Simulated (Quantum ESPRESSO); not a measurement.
# Grüneisen parameters and expansion of SiC (F-43m), part 3 of 8

Wanted: mode Grüneisen parameters of SiC and a free-energy fit over volumes.

Quantum ESPRESSO 7.5; DFT LDA, scalar-relativistic, plane waves, GBRV ultrasoft pseudopotentials.

So far. Step 2 (A first coarse run): The start is under -4.5 GPa at this level and looks like an insulator or semiconductor on this mesh. Step 3 (Finding the static equilibrium): After the last step pw.x solved the final cell once more on a basis chosen for it, which moves the energy without moving the atoms.

### Step 4. Self-consistent run

A tight ground state at this cell gives the energy of this member; its pressure is the stress at this cutoff, which can carry an offset from the finite basis.

Input file scf.in:

```
&control
   calculation = 'scf'
   prefix = 'x'
   outdir = './tmp'
   pseudo_dir = './pseudo'
   tprnfor = .true.
   tstress = .true.
/
&system
   ibrav = 0
   nat = 2
   ntyp = 2
   ecutwfc = 45.0
   ecutrho = 270.0
   occupations = 'fixed'
   nbnd = 6
/
&electrons
   conv_thr = 1.0d-12
   mixing_beta = 0.7
   electron_maxstep = 100
/
ATOMIC_SPECIES
 Si     28.0850  Si.upf
 C      12.0110  C.upf
CELL_PARAMETERS angstrom
     0.000000000    2.164252497    2.164252497
     2.164252497    0.000000000    2.164252497
     2.164252497    2.164252497    0.000000000
ATOMIC_POSITIONS crystal
 Si     0.000000000   0.000000000   0.000000000
 C      0.250000000   0.250000000   0.250000000
K_POINTS automatic
 8 8 8 0 0 0
```

Run with:

```bash
OMP_NUM_THREADS=1 mpirun -n 8 pw.x -nk 8 -in scf.in > scf.out
```

What it wrote:

```text
[banner, memory and clock lines left out]
Program PWSCF v.7.5

     Message from routine setup:
     using ibrav=0 with symmetry is DISCOURAGED, use correct ibrav instead

     G-vector sticks info

     bravais-lattice index     =            0
     lattice parameter (alat)  =       5.7839  a.u.
     unit-cell volume          =     136.8202 (a.u.)^3
     number of atoms/cell      =            2
     number of atomic types    =            2
     number of electrons       =         8.00
     number of Kohn-Sham states=            6
     kinetic-energy cutoff     =      45.0000  Ry
     charge density cutoff     =     270.0000  Ry
     scf convergence threshold =      1.0E-12
     mixing beta               =       0.7000
     number of iterations used =            8  plain     mixing
     Exchange-correlation= SLA  PZ   NOGX NOGC
                           (   1   1   0   0   0   0   0)

     celldm(1)=   5.783914  celldm(2)=   0.000000  celldm(3)=   0.000000
     celldm(4)=   0.000000  celldm(5)=   0.000000  celldm(6)=   0.000000

     crystal axes: (cart. coord. in units of alat)
               a(1) = (   0.000000   0.707107   0.707107 )
               a(2) = (   0.707107   0.000000   0.707107 )
               a(3) = (   0.707107   0.707107   0.000000 )

     reciprocal axes: (cart. coord. in units 2 pi/alat)
               b(1) = ( -0.707107  0.707107  0.707107 )
               b(2) = (  0.707107 -0.707107  0.707107 )
               b(3) = (  0.707107  0.707107 -0.707107 )

     PseudoPot. # 1 for Si read from file:
     ./pseudo/Si.upf
     Pseudo is Ultrasoft + core correction, Zval =  4.0
     Using radial grid of  899 points,  6 beta functions with:
                l(1) =   0
                l(2) =   0
                l(3) =   1
                l(4) =   1
                l(5) =   2
                l(6) =   2
     Q(r) pseudized with  8 coefficients,  rinner =    0.900   0.900   0.900
                                                       0.900   0.900

     PseudoPot. # 2 for C  read from file:
     ./pseudo/C.upf
     Pseudo is Ultrasoft + core correction, Zval =  4.0
     Using radial grid of  721 points,  4 beta functions with:
                l(1) =   0
                l(2) =   0
                l(3) =   1
                l(4) =   1
     Q(r) pseudized with  8 coefficients,  rinner =    1.100   1.100   1.100

     atomic species   valence    mass     pseudopotential
     Si                4.00    28.08500     Si( 1.00)
     C                 4.00    12.01100     C ( 1.00)

     24 Sym. Ops. (no inversion) found

   Cartesian axes

     site n.     atom                  positions (alat units)
         1        Si     tau(   1) = (   0.0000000   0.0000000   0.0000000  )
         2        C      tau(   2) = (   0.3535534   0.3535534   0.3535534  )

     number of k points=    29
                       cart. coord. in units 2pi/alat
        k(    1) = (   0.0000000   0.0000000   0.0000000), wk =   0.0039062
        k(    2) = (   0.0883883   0.0883883  -0.0883883), wk =   0.0312500
        k(    3) = (   0.1767767   0.1767767  -0.1767767), wk =   0.0312500
        k(    4) = (   0.2651650   0.2651650  -0.2651650), wk =   0.0312500
        k(    5) = (  -0.3535534  -0.3535534   0.3535534), wk =   0.0156250
        k(    6) = (   0.1767767   0.0000000   0.0000000), wk =   0.0234375
        k(    7) = (   0.2651650   0.0883883  -0.0883883), wk =   0.0937500
        k(    8) = (   0.3535534   0.1767767  -0.1767767), wk =   0.0937500
        k(    9) = (  -0.2651650  -0.4419417   0.4419417), wk =   0.0937500
        k(   10) = (  -0.1767767  -0.3535534   0.3535534), wk =   0.0937500
        k(   11) = (  -0.0883883  -0.2651650   0.2651650), wk =   0.0937500
        k(   12) = (   0.0000000  -0.1767767   0.1767767), wk =   0.0468750
        k(   13) = (   0.3535534   0.0000000   0.0000000), wk =   0.0234375
        k(   14) = (   0.4419417   0.0883883  -0.0883883), wk =   0.0937500
        k(   15) = (  -0.1767767  -0.5303301   0.5303301), wk =   0.0937500
        k(   16) = (  -0.0883883  -0.4419417   0.4419417), wk =   0.0937500
[...]
k(   22) = (   0.3535534   0.1767767   0.0000000), wk =   0.0937500
        k(   23) = (  -0.2651650  -0.4419417   0.6187184), wk =   0.1875000
        k(   24) = (  -0.1767767  -0.3535534   0.5303301), wk =   0.0937500
        k(   25) = (  -0.1767767  -0.5303301   0.7071068), wk =   0.0937500
        k(   26) = (  -0.0883883  -0.4419417   0.6187184), wk =   0.1875000
        k(   27) = (   0.0000000  -0.3535534   0.5303301), wk =   0.0937500
        k(   28) = (  -0.7071068   0.1767767  -0.0000000), wk =   0.0468750
        k(   29) = (  -0.7071068   0.3535534   0.0000000), wk =   0.0234375

     Dense  grid:    10177 G-vectors     FFT dimensions: (  32,  32,  32)

     Smooth grid:     5601 G-vectors     FFT dimensions: (  25,  25,  25)

     Initial potential from superposition of free atoms

     starting charge       7.9994, renormalised to       8.0000
     Starting wfcs are    8 randomized atomic wfcs

     per-process dynamical memory:    14.6 Mb

     Self-consistent Calculation

     iteration #  1     ecut=    45.00 Ry     beta= 0.70
     Davidson diagonalization with overlap
     ethr =  1.00E-02,  avg # of iterations =  3.2

     total energy              =     -21.03083593 Ry
     estimated scf accuracy    <       0.46458554 Ry

     iteration #  2     ecut=    45.00 Ry     beta= 0.70
     Davidson diagonalization with overlap
     ethr =  5.81E-03,  avg # of iterations =  2.0

     total energy              =     -21.17563410 Ry
     estimated scf accuracy    <       0.16386364 Ry

     iteration #  3     ecut=    45.00 Ry     beta= 0.70
     Davidson diagonalization with overlap
     ethr =  2.05E-03,  avg # of iterations =  1.8

     total energy              =     -21.19912754 Ry
     estimated scf accuracy    <       0.00217516 Ry

     iteration #  4     ecut=    45.00 Ry     beta= 0.70
     Davidson diagonalization with overlap
     ethr =  2.72E-05,  avg # of iterations =  3.9

     total energy              =     -21.20011342 Ry
     estimated scf accuracy    <       0.00109771 Ry

     iteration #  5     ecut=    45.00 Ry     beta= 0.70
     Davidson diagonalization with overlap
     ethr =  1.37E-05,  avg # of iterations =  2.1

     total energy              =     -21.20040943 Ry
     estimated scf accuracy    <       0.00005683 Ry

     iteration #  6     ecut=    45.00 Ry     beta= 0.70
     Davidson diagonalization with overlap
     ethr =  7.10E-07,  avg # of iterations =  3.0

     total energy              =     -21.20041734 Ry
     estimated scf accuracy    <       0.00000311 Ry

     iteration #  7     ecut=    45.00 Ry     beta= 0.70
     Davidson diagonalization with overlap
     ethr =  3.89E-08,  avg # of iterations =  3.6

     total energy              =     -21.20041947 Ry
     estimated scf accuracy    <       0.00000042 Ry

     iteration #  8     ecut=    45.00 Ry     beta= 0.70
     Davidson diagonalization with overlap
     ethr =  5.24E-09,  avg # of iterations =  2.0

     total energy              =     -21.20041954 Ry
     estimated scf accuracy    <          3.0E-09 Ry

     iteration #  9     ecut=    45.00 Ry     beta= 0.70
     Davidson diagonalization with overlap
     ethr =  3.73E-11,  avg # of iterations =  3.0

     total energy              =     -21.20041954 Ry
     estimated scf accuracy    <          2.5E-09 Ry

     iteration # 10     ecut=    45.00 Ry     beta= 0.70
     Davidson diagonalization with overlap
     ethr =  3.15E-11,  avg # of iterations =  2.0

     total energy              =     -21.20041954 Ry
     estimated scf accuracy    <          5.8E-11 Ry

     iteration # 11     ecut=    45.00 Ry     beta= 0.70
     Davidson diagonalization with overlap
     ethr =  7.20E-13,  avg # of iterations =  2.6

     total energy              =     -21.20041954 Ry
     estimated scf accuracy    <          4.3E-11 Ry

     iteration # 12     ecut=    45.00 Ry     beta= 0.70
     Davidson diagonalization with overlap
     ethr =  5.40E-13,  avg # of iterations =  2.0

     End of self-consistent calculation

          k = 0.0000 0.0000 0.0000 (   725 PWs)   bands (ev):

    -6.0020   9.4755   9.4755   9.4755  15.9994  16.8105

          k = 0.0884 0.0884-0.0884 (   697 PWs)   bands (ev):

    -5.6914   7.9993   9.2723   9.2723  16.1181  17.1642

          k = 0.1768 0.1768-0.1768 (   697 PWs)   bands (ev):

    -4.7811   5.1681   8.8635   8.8635  15.5941  17.4039

          k = 0.2652 0.2652-0.2652 (   694 PWs)   bands (ev):

    -3.3855   2.3777   8.5338   8.5338  15.1849  16.9570

          k =-0.3536-0.3536 0.3536 (   700 PWs)   bands (ev):

    -2.3065   0.8052   8.4141   8.4141  15.0466  16.6961

          k = 0.1768 0.0000 0.0000 (   697 PWs)   bands (ev):

    -5.5878   8.3953   8.7665   8.7665  15.6811  16.9070

          k = 0.2652 0.0884-0.0884 (   690 PWs)   bands (ev):

    -4.8763   6.1736   8.2159   8.4864  15.1975  17.2209

          k = 0.3536 0.1768-0.1768 (   697 PWs)   bands (ev):

    -3.6267   3.4264   7.8833   7.9190  14.8842  17.1389

          k =-0.2652-0.4419 0.4419 (   701 PWs)   bands (ev):

    -2.2419   1.2759   7.3164   7.9728  14.8516  16.7625

          k =-0.1768-0.3536 0.3536 (   698 PWs)   bands (ev):

    -2.6464   1.8414   7.0345   8.3453  15.3242  16.7289

          k =-0.0884-0.2652 0.2652 (   697 PWs)   bands (ev):

    -4.0957   4.3275   7.1692   8.8915  16.0709  17.1155

          k = 0.0000-0.1768 0.1768 (   694 PWs)   bands (ev):

    -5.1801   6.7995   7.9523   9.3205  16.6069  16.9220

          k = 0.3536 0.0000 0.0000 (   713 PWs)   bands (ev):

    -4.3715   6.1822   7.5114   7.5114  13.5131  15.8088

          k = 0.4419 0.0884-0.0884 (   697 PWs)   bands (ev):

    -3.3133   4.3646   6.6322   7.1102  13.0290  15.7703

          k =-0.1768-0.5303 0.5303 (   701 PWs)   bands (ev):

    -1.9346   2.3565   5.4667   7.1334  13.1630  17.4482

          k =-0.0884-0.4419 0.4419 (   694 PWs)   bands (ev):

    -1.6027   1.9651   4.7522   7.5703  13.8009  18.5031

          k = 0.0000-0.3536 0.3536 (   688 PWs)   bands (ev):

[...]
k = 0.5303-0.0000 0.0000 (   700 PWs)   bands (ev):

[...]
k =-0.0884-0.6187 0.6187 (   699 PWs)   bands (ev):

[...]
k = 0.0000-0.5303 0.5303 (   706 PWs)   bands (ev):

[...]
k =-0.7071 0.0000 0.0000 (   692 PWs)   bands (ev):

[...]
k = 0.3536 0.1768 0.0000 (   690 PWs)   bands (ev):

[...]
k =-0.2652-0.4419 0.6187 (   696 PWs)   bands (ev):

[...]
k =-0.1768-0.3536 0.5303 (   702 PWs)   bands (ev):

[...]
k =-0.1768-0.5303 0.7071 (   691 PWs)   bands (ev):

    -2.1640   3.2974   5.5702   6.2927  13.0881  15.8832

          k =-0.0884-0.4419 0.6187 (   705 PWs)   bands (ev):

    -1.0238   2.2867   4.3842   6.0121  13.7758  17.5741

          k = 0.0000-0.3536 0.5303 (   695 PWs)   bands (ev):

    -1.4022   2.6096   4.1069   6.5928  14.4669  17.9069

          k =-0.7071 0.1768-0.0000 (   706 PWs)   bands (ev):

    -0.6810   1.9119   5.3270   5.3513  12.4962  15.4556

          k =-0.7071 0.3536 0.0000 (   700 PWs)   bands (ev):

    -0.5465   2.4097   4.3627   4.6840  14.6440  19.0256

     highest occupied, lowest unoccupied level (ev):     9.4755   10.7757

!    total energy              =     -21.20041954 Ry
     estimated scf accuracy    <          9.6E-13 Ry

     The total energy is the sum of the following terms:
     one-electron contribution =       5.71163954 Ry
     hartree contribution      =       2.29934725 Ry
     xc contribution           =      -8.13755645 Ry
     ewald contribution        =     -21.07384989 Ry

     convergence has been achieved in  12 iterations

     Forces acting on atoms (cartesian axes, Ry/au):

     atom    1 type  1   force =    -0.00000000   -0.00000000    0.00000000
     atom    2 type  2   force =    -0.00000000   -0.00000000    0.00000000

     Total force =     0.000000     Total SCF correction =     0.000000

     Computing stress (Cartesian axis) and pressure

          total   stress  (Ry/bohr**3)                   (kbar)     P=       -0.44
  -0.00000300  -0.00000000   0.00000000           -0.44       -0.00        0.00
  -0.00000000  -0.00000300   0.00000000           -0.00       -0.44        0.00
   0.00000000   0.00000000  -0.00000300            0.00        0.00       -0.44

     XML data file, charge density, pseudopotentials, collected wavefunctions
```

Wall time 1.3 s (8 MPI ranks of Arm Neoverse V2, shared host); 9.3 s of CPU time.

This step gave:

| Item | Value |
| --- | --- |
| pressure | -0.04400 GPa |
| gap on the k-mesh | 1.300 eV |

On a basis chosen for the relaxed cell the pressure is -0.044 GPa, small enough for phonons.

[end of part 3 of 8]

[Logs are printed without paths, hosts, clocks, repeated set-up lines and the standing remarks that a program may print on its own settings, such as how far it seeks lower states.]

[Hosts, paths, dates, database ids (printed as entryN), source tags and the programs' standing remarks are cut or masked in the printed files.]

[A step with changed settings may run another functional than the one named; its input shows which.]

[Of the runs on displaced cells, only some may be shown.]
